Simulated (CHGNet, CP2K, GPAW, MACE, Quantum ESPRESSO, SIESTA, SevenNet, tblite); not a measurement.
**Running random wurtzite alloy of AlN and GaN (72 atoms) with CP2K**

Wanted: CP2K inputs and outputs for random wurtzite alloy of AlN and GaN (72 atoms), checked against a plane-wave reference.

Calculated with CP2K 2026.2; the method is named at each step.

## 1. Starting point

The cell holds 72 atoms: 22 Ga, 36 N and 14 Al. Its edges and angles: a = 9.477 Å, b = 9.477 Å, c = 10.212 Å, α = 90.0°, β = 90.0°, γ = 120.0°. It derives from AlN (wurtzite), repeated 3×3×2. Wurtzite AlN, 3 x 3 x 2 conventional cells, 22 of 36 Al sites given to Ga at random (x = 0.611), lattice by Vegard's rule (a = 3.159 Å, c = 5.106 Å); not relaxed, displaced by a Gaussian of 0.02 Å. Then every atom was moved at random, 0.02 Å r.m.s. a Cartesian component.

The yardstick, on the same geometry:

| Quantity | Value |
| --- | --- |
| method | Kohn-Sham DFT, PBE, SSSP efficiency 1.3.0 pseudopotentials, plane waves (Quantum ESPRESSO 7.5); sssp-pbe-1.3.0-efficiency, cutoffs 70/560 Ry, Γ point |
| r.m.s. force component | 0.7479 eV/Å |
| longest force | 3.137 eV/Å |
| pressure | 5.805 GPa |
| gap (highest filled to lowest empty level) | 2.672 eV |
| time | 8 min on 2 MPI ranks of AMD EPYC 9R14 (Zen 4), shared host |
| CPU time | 16 min |

## 2. PBE, SZV-MOLOPT-SR, 800/50 Ry, TRS4 filter 1e-07, SCF 1e-07

Method: Kohn-Sham DFT, PBE, GTH-PBE pseudopotentials, Gaussian and plane waves, SZV-MOLOPT-SR-GTH, linear-scaling purification of the density matrix.

input.inp reads:

```
&GLOBAL
  PROJECT cell
  RUN_TYPE ENERGY_FORCE
  PRINT_LEVEL LOW
&END GLOBAL
&FORCE_EVAL
  METHOD QS
  STRESS_TENSOR ANALYTICAL
  &DFT
    BASIS_SET_FILE_NAME BASIS_MOLOPT
    POTENTIAL_FILE_NAME GTH_POTENTIALS
    &MGRID
      CUTOFF 800
      REL_CUTOFF 50
      NGRIDS 5
    &END MGRID
    &QS
      EPS_DEFAULT 1.0E-10
      LS_SCF T
    &END QS
    &LS_SCF
      PURIFICATION_METHOD TRS4
      EPS_FILTER 1.0E-07
      EPS_SCF 1.0E-07
      MAX_SCF 60
      S_PRECONDITIONER ATOMIC
      MIXING_FRACTION 0.45
      REPORT_ALL_SPARSITIES F
    &END LS_SCF
    &XC
      &XC_FUNCTIONAL PBE
      &END XC_FUNCTIONAL
    &END XC
    &PRINT
      &MULLIKEN ON
      &END MULLIKEN
    &END PRINT
  &END DFT
  &SUBSYS
    &CELL
      A 9.47730 0.00000 0.00000
      B -4.73865 8.20758 0.00000
      C 0.00000 0.00000 10.21220
    &END CELL
    &COORD
      Ga 4.72420 8.20405 0.00725
      N -0.02701 1.85984 0.65552
      Al -0.03161 1.83037 2.54182
      N 9.40944 0.03874 3.15424
      Ga 0.01360 0.02487 5.13061
      N -0.01322 1.81133 5.73129
      Al -0.03170 1.80542 7.67937
      N 0.02369 0.03825 8.27770
      Ga 7.87208 2.76210 0.02308
      N -1.66341 4.54183 0.62335
      Ga -1.59039 4.55192 2.54386
      N 7.87322 2.73452 3.17089
      Ga -1.57167 2.77490 5.06178
      N -1.55049 4.57589 5.77183
      Al -1.64275 4.52558 7.68172
      N -1.58953 2.76136 8.27198
      Ga 6.26331 5.43022 10.19402
      N -3.16641 7.27577 0.61069
      Al -3.15002 7.26198 2.59666
      N 6.27122 5.45427 3.17824
      Ga 6.25857 5.48669 5.11703
      N -3.13609 7.29219 5.70750
      Ga -3.11874 7.27380 7.64720
      N -3.17082 5.49777 8.26218
      Al -1.55541 8.20577 10.19688
      N 3.20143 1.85442 0.63489
      Al 3.12969 1.83472 2.57123
      N -1.60394 8.20676 3.16588
      Ga -1.57655 8.18329 5.13316
      N 3.17641 1.75199 5.73568
      Al 3.16243 1.80197 7.68080
      N 3.16888 0.01814 8.29241
      Al 1.61237 2.76563 10.19382
      N 1.57513 4.59575 0.62397
      Al 1.62152 4.52968 2.54529
      N 1.58427 2.77096 3.20122
      Ga 1.61090 2.73994 5.11866
      N 1.62441 4.60938 5.70331
      Ga 1.60763 4.60544 7.70572
      N 1.61351 2.76875 8.22868
      Ga -0.04497 5.49506 10.17156
      N -0.00393 7.32026 0.66390
      Ga -0.01147 7.28012 2.52711
      N 0.00948 5.43522 3.16272
      Al -0.01170 5.48455 5.12704
      N -0.04781 7.33503 5.73241
      Ga 0.02047 7.29457 7.67549
      N 0.04383 5.51623 8.25626
      Ga 6.37789 0.05425 0.02716
      N 6.35396 1.82487 0.59772
      Ga 6.31477 1.85007 2.53467
      N 1.59678 8.17828 3.18825
      Ga 6.29127 0.02077 5.13572
      N 6.28952 1.86755 5.72853
      Ga 6.32529 1.81609 7.69877
      N 1.61531 8.20134 8.29588
[... 12 atom lines left out ...]
      Al 3.18864 5.41881 5.14879
      N 3.16442 7.28628 5.67941
      Ga 3.12519 7.30319 7.64210
      N 3.09292 5.46395 8.29118
    &END COORD
    &KIND Ga
      BASIS_SET SZV-MOLOPT-SR-GTH-q13
      POTENTIAL GTH-PBE-q13
    &END KIND
    &KIND N
      BASIS_SET SZV-MOLOPT-SR-GTH-q5
      POTENTIAL GTH-PBE-q5
    &END KIND
    &KIND Al
      BASIS_SET SZV-MOLOPT-SR-GTH-q3
      POTENTIAL GTH-PBE-q3
    &END KIND
  &END SUBSYS
  &PRINT
    &FORCES ON
    &END FORCES
    &STRESS_TENSOR ON
    &END STRESS_TENSOR
  &END PRINT
&END FORCE_EVAL
```

Launch:

```
$ OMP_NUM_THREADS=2 cp2k.psmp -i input.inp > output.txt
```

Numbers of over 12 decimals in the logs are rounded to 6 here.

Log:

```text
CP2K| version string:                                       CP2K version 2026.2
 CP2K| Input file name                                                 input.inp
 GLOBAL| Basis set file name                                        BASIS_MOLOPT
 GLOBAL| Potential file name                                      GTH_POTENTIALS
 GLOBAL| Run type                                                   ENERGY_FORCE
 GLOBAL| Total number of message passing processes                             1
 GLOBAL| Number of threads for this process                                    2
 TOTAL NUMBERS AND MAXIMUM NUMBERS
  Total number of            - Atomic kinds:                                   3
                             - Atoms:                                         72
                             - Shell sets:                                    72
                             - Shells:                                       166
                             - Primitive Cartesian functions:                368
                             - Cartesian basis functions:                    420
                             - Spherical basis functions:                    398
  Maximum angular momentum of- Orbital basis functions:                        2
                             - Local part of the GTH pseudopotential:          2
                             - Non-local part of the GTH pseudopotential:      4
 ------------------------------ Linear scaling SCF -----------------------------
 eps_scf:                                                              0.100E-06
 eps_filter:                                                           0.100E-06
 mixing_fraction:                                                      0.450E+00
 max_scf:                                                                     60
 fixed chemical potential (mu)                                                 F
 has unit metric:                                                              F
 Extrapolation order:                                                          4
 S preconditioner type                                                    ATOMIC
 Polarized Atomic Orbitals (PAO)                                               F
 Purification method                                   Trace resetting 4th order
 Cluster type                                                             ATOMIC
 Re-scaling the density matrix to get the right number of electrons
                  # Electrons              Trace(P)               Scaling factor
                          508               507.999                        1.000
 Energy with the initial guess:     -2028.067809920
 SCF     1     -2025.241167086     -2025.241167086    8.131780
*********************************************************
 Using MIXING_FRACTION=0.450 to mix KS matrix:  iscf=  2
 KS_nw=0.450*KS + 0.550*KS_old
*********************************************************
 SCF     2     -2027.411078355        -2.169911269    8.164936
*********************************************************
 Using MIXING_FRACTION=0.450 to mix KS matrix:  iscf=  3
 KS_nw=0.450*KS + 0.550*KS_old
*********************************************************
 SCF     3     -2027.470761452        -0.059683097    8.123939
*********************************************************
 Using MIXING_FRACTION=0.450 to mix KS matrix:  iscf=  4
 KS_nw=0.450*KS + 0.550*KS_old
*********************************************************
 SCF     4     -2027.475268413        -0.004506961    8.229506
[...]
Using MIXING_FRACTION=0.450 to mix KS matrix:  iscf=  5
 KS_nw=0.450*KS + 0.550*KS_old
[...]
SCF     5     -2027.476595628        -0.001327215    7.870273
[...]
Using MIXING_FRACTION=0.450 to mix KS matrix:  iscf=  6
 KS_nw=0.450*KS + 0.550*KS_old
[...]
SCF     6     -2027.477213338        -0.000617711    7.948214
[...]
Using MIXING_FRACTION=0.450 to mix KS matrix:  iscf=  7
 KS_nw=0.450*KS + 0.550*KS_old
[...]
SCF     7     -2027.477517579        -0.000304241    8.185260
[...]
Using MIXING_FRACTION=0.450 to mix KS matrix:  iscf=  8
 KS_nw=0.450*KS + 0.550*KS_old
[...]
SCF     8     -2027.477670607        -0.000153028    7.980205
[...]
Using MIXING_FRACTION=0.450 to mix KS matrix:  iscf=  9
 KS_nw=0.450*KS + 0.550*KS_old
*********************************************************
 SCF     9     -2027.477748775        -0.000078168    8.025258
*********************************************************
 Using MIXING_FRACTION=0.450 to mix KS matrix:  iscf= 10
 KS_nw=0.450*KS + 0.550*KS_old
*********************************************************
 SCF    10     -2027.477789249        -0.000040475    7.963652
 SCF run converged in    10 steps.
 !-----------------------------------------------------------------------------!
                     Mulliken Population Analysis
 #  Atom  Element  Kind  Atomic population                           Net charge
       1     Ga       1         12.425594                              0.574406
       2     N        2          5.650321                             -0.650321
       3     Al       3          2.230550                              0.769450
       4     N        2          5.648337                             -0.648337
       5     Ga       1         12.419118                              0.580882
       6     N        2          5.628129                             -0.628129
[...]
70     N        2          5.618157                             -0.618157
      71     Ga       1         12.433013                              0.566987
      72     N        2          5.638948                             -0.638948
 # Total charge                            508.000003                 -0.000003
 !-----------------------------------------------------------------------------!
 ENERGY| Total FORCE_EVAL ( QS ) energy [hartree]          -2027.477789
 FORCES| Atomic forces [hartree/bohr]
 FORCES|   Atom     x               y               z               |f|
 FORCES|      1  2.56764108E-02  1.89250395E-02 -7.18166485E-03   3.26957413E-02
 FORCES|      2  2.68289528E-02  4.29111699E-03 -7.89553712E-03   2.82939198E-02
 FORCES|      3  1.07644546E-02  4.61752838E-03  1.02568559E-02   1.55691408E-02
 FORCES|      4  3.93669559E-02 -6.34096268E-03  7.73385297E-03   4.06174532E-02
 FORCES|      5 -9.57454360E-03 -1.04383363E-02 -2.65880753E-02   3.01256784E-02
 FORCES|      6  4.82356811E-03  2.03182988E-02  2.11332503E-02   2.97105090E-02
[...]
FORCES|     70 -3.18124004E-03 -1.47957982E-02  1.81785210E-02   2.36536373E-02
 FORCES|     71  3.14195053E-02 -5.50682935E-03 -9.06174957E-03   3.31606059E-02
 FORCES|     72  6.49607884E-02  1.60149570E-02  1.12096271E-02   6.78383270E-02
 FORCES| Sum     2.57237928E-03  3.46528880E-03  9.62026380E-04
 FORCES| Total atomic force                                       4.42163503E-03
 STRESS| Analytical stress tensor [bar]
 STRESS|                        x                   y                   z
 STRESS|      x        1.42922711588E+05   2.09793696867E+03  -4.43220375958E+02
 STRESS|      y        2.09793696867E+03   1.47527902209E+05  -5.09744217627E+03
 STRESS|      z       -4.43220375958E+02  -5.09744217627E+03   1.72661065959E+05
 STRESS| 1/3 Trace                                             1.54370559919E+05
```

Banners, paths, timers and routine set-up lines are dropped from the logs unmarked, and long logs keep their key lines alone; longer cuts are marked.

Numbers from this run, and their distance from the reference:

```yaml
r_m_s_force_component: 0.8744 eV/Å
r_m_s_difference_of_force_components: 243.9 meV/Å
longest_difference_of_force_vectors: 823.4 meV/Å
force_difference_over_r_m_s_force: 32.61 %
slope_of_forces_against_the_reference_s: 1.13
correlation_of_force_components: 0.9668
pressure: 15.44 GPa
pressure_difference: 9.632 GPa
energy_less_the_same_level_run_s: -0.0101 meV/atom
r_m_s_force_difference_from_the_same_level_run: 8.124 meV/Å
```

This is a coarse setting, run to see what it loses.

Length of the force difference by element (eV/Å):

| element | atoms | mean | most |
| --- | --- | --- | --- |
| Al | 14 | 0.36 | 0.74 |
| Ga | 22 | 0.40 | 0.82 |
| N | 36 | 0.39 | 0.80 |

A closer look about Al33, whose charge lies farthest from its element's mean: 9 atoms, nearest first, numbered in the order of the input, with positions taken from that point.

| atom | x | y | z | distance (Å) | bonds | Mulliken charge (e) | Fx | Fy | Fz (eV/Å) |
| --- | --- | --- | --- | --- | --- | --- | --- | --- | --- |
| Al33 | 0.00 | 0.00 | 0.00 | 0.00 | 4 | 0.69 | -0.62 | -0.23 | -0.02 |
| N34 | -0.04 | 1.83 | 0.64 | 1.94 | 4 | -0.65 | -0.06 | -0.84 | 0.28 |
| N26 | 1.59 | -0.91 | 0.65 | 1.94 | 4 | -0.71 | -0.84 | -0.43 | -0.03 |
| N40 | 0.00 | 0.00 | -1.97 | 1.97 | 4 | -0.68 | -0.78 | -1.33 | 1.20 |
| N2 | -1.64 | -0.91 | 0.67 | 1.99 | 4 | -0.65 | 1.38 | 0.22 | -0.41 |
| Ga39 | 0.00 | 1.84 | -2.49 | 3.09 | 4 | 0.59 | -1.52 | -1.43 | -2.07 |
| Al31 | 1.55 | -0.96 | -2.51 | 3.11 | 4 | 0.77 | -0.15 | 0.36 | -0.88 |
| Al35 | 0.01 | 1.76 | 2.56 | 3.11 | 4 | 0.75 | -0.80 | 1.09 | 0.05 |
| Al57 | 3.11 | -0.01 | 0.01 | 3.11 | 4 | 0.73 | 0.52 | 0.01 | 0.25 |

Forces lie 33 % from the reference's.

## 3. PBE, SZV-MOLOPT-SR, 800/50 Ry, TRS4 filter 1e-06, SCF 1e-06

Method: Kohn-Sham DFT, PBE, GTH-PBE pseudopotentials, Gaussian and plane waves, SZV-MOLOPT-SR-GTH, linear-scaling purification of the density matrix.

Changes to input.inp since step 2:

```diff
@@ -22,4 +22,4 @@
       PURIFICATION_METHOD TRS4
-      EPS_FILTER 1.0E-07
-      EPS_SCF 1.0E-07
+      EPS_FILTER 1.0E-06
+      EPS_SCF 1.0E-06
       MAX_SCF 60
@@ -44,5 +44,6 @@
     &END CELL
-    &COORD
-[... 72 atom lines left out: the same atoms as in the first run ...]
-    &END COORD
+    &TOPOLOGY
+      COORD_FILE_NAME structure.xyz
+      COORD_FILE_FORMAT XYZ
+    &END TOPOLOGY
     &KIND Ga
```

structure.xyz reads:

```xyz
72

Ga 4.72420 8.20405 0.00725
N -0.02701 1.85984 0.65552
Al -0.03161 1.83037 2.54182
N 9.40944 0.03874 3.15424
Ga 0.01360 0.02487 5.13061
N -0.01322 1.81133 5.73129
Al -0.03170 1.80542 7.67937
N 0.02369 0.03825 8.27770
Ga 7.87208 2.76210 0.02308
N -1.66341 4.54183 0.62335
Ga -1.59039 4.55192 2.54386
N 7.87322 2.73452 3.17089
Ga -1.57167 2.77490 5.06178
N -1.55049 4.57589 5.77183
Al -1.64275 4.52558 7.68172
N -1.58953 2.76136 8.27198
Ga 6.26331 5.43022 10.19402
N -3.16641 7.27577 0.61069
Al -3.15002 7.26198 2.59666
N 6.27122 5.45427 3.17824
[... 48 atom lines left out ...]
Al 3.18864 5.41881 5.14879
N 3.16442 7.28628 5.67941
Ga 3.12519 7.30319 7.64210
N 3.09292 5.46395 8.29118
```

Log:

```text
CP2K| version string:                                       CP2K version 2026.2
 CP2K| Input file name                                                 input.inp
 GLOBAL| Basis set file name                                        BASIS_MOLOPT
 GLOBAL| Potential file name                                      GTH_POTENTIALS
[... lines left out ...]
 Re-scaling the density matrix to get the right number of electrons
[... lines left out ...]
 SCF run converged in     7 steps.
[... lines left out ...]
 ENERGY| Total FORCE_EVAL ( QS ) energy [hartree]          -2027.477225
[... lines left out ...]
 FORCES|      1  2.44352971E-02  1.85254270E-02 -6.90860347E-03   3.14325308E-02
 FORCES|      2  2.69063715E-02  4.30299395E-03 -8.06642159E-03   2.84171734E-02
 FORCES|      3  1.06189750E-02  5.60565842E-03  1.05335863E-02   1.59731799E-02
[...]
FORCES|     71  3.03037715E-02 -5.88795635E-03 -7.28214321E-03   3.17177585E-02
 FORCES|     72  6.52463149E-02  1.63146338E-02  1.11170813E-02   6.81677225E-02
 FORCES| Sum     2.57233164E-03  3.46492472E-03  9.61646935E-04
 FORCES| Total atomic force                                       4.42123944E-03
 STRESS| Analytical stress tensor [bar]
 STRESS|                        x                   y                   z
 STRESS|      x        1.43029284924E+05   1.94122001251E+03  -3.50622306464E+02
 STRESS|      y        1.94122001251E+03   1.47592964967E+05  -5.03808485531E+03
 STRESS|      z       -3.50622306464E+02  -5.03808485531E+03   1.72524751363E+05
 STRESS| 1/3 Trace                                             1.54382333751E+05
```

Compared with the plane-wave run:

* r.m.s. force component: 0.867 eV/Å
* r.m.s. difference of force components: 237.9 meV/Å
* longest difference of force vectors: 778.5 meV/Å
* force difference over r.m.s. force: 31.81 %
* slope of forces against the reference's: 1.121
* correlation of force components: 0.9673
* pressure: 15.44 GPa
* pressure difference: 9.633 GPa
* energy less the same-level run's: 0.2032 meV/atom
* r.m.s. force difference from the same-level run: 20.87 meV/Å

This is a coarse setting, run to see what it loses.

Against the first run (33 %), the force difference from the reference is 32 % (7 SCF steps against 10).

(Continued in part 2 of 2.)

[Also dropped from logs without a mark: logging warnings of Python, and SIESTA's first energy breakdown and zero terms.]

[Logs are printed without paths, hosts, clocks, repeated set-up lines and the standing remarks that a program may print on its own settings, such as how far it seeks lower states.]

[Hosts, paths, dates, database ids (printed as entryN), source tags and the programs' standing remarks are cut or masked in the printed files.]
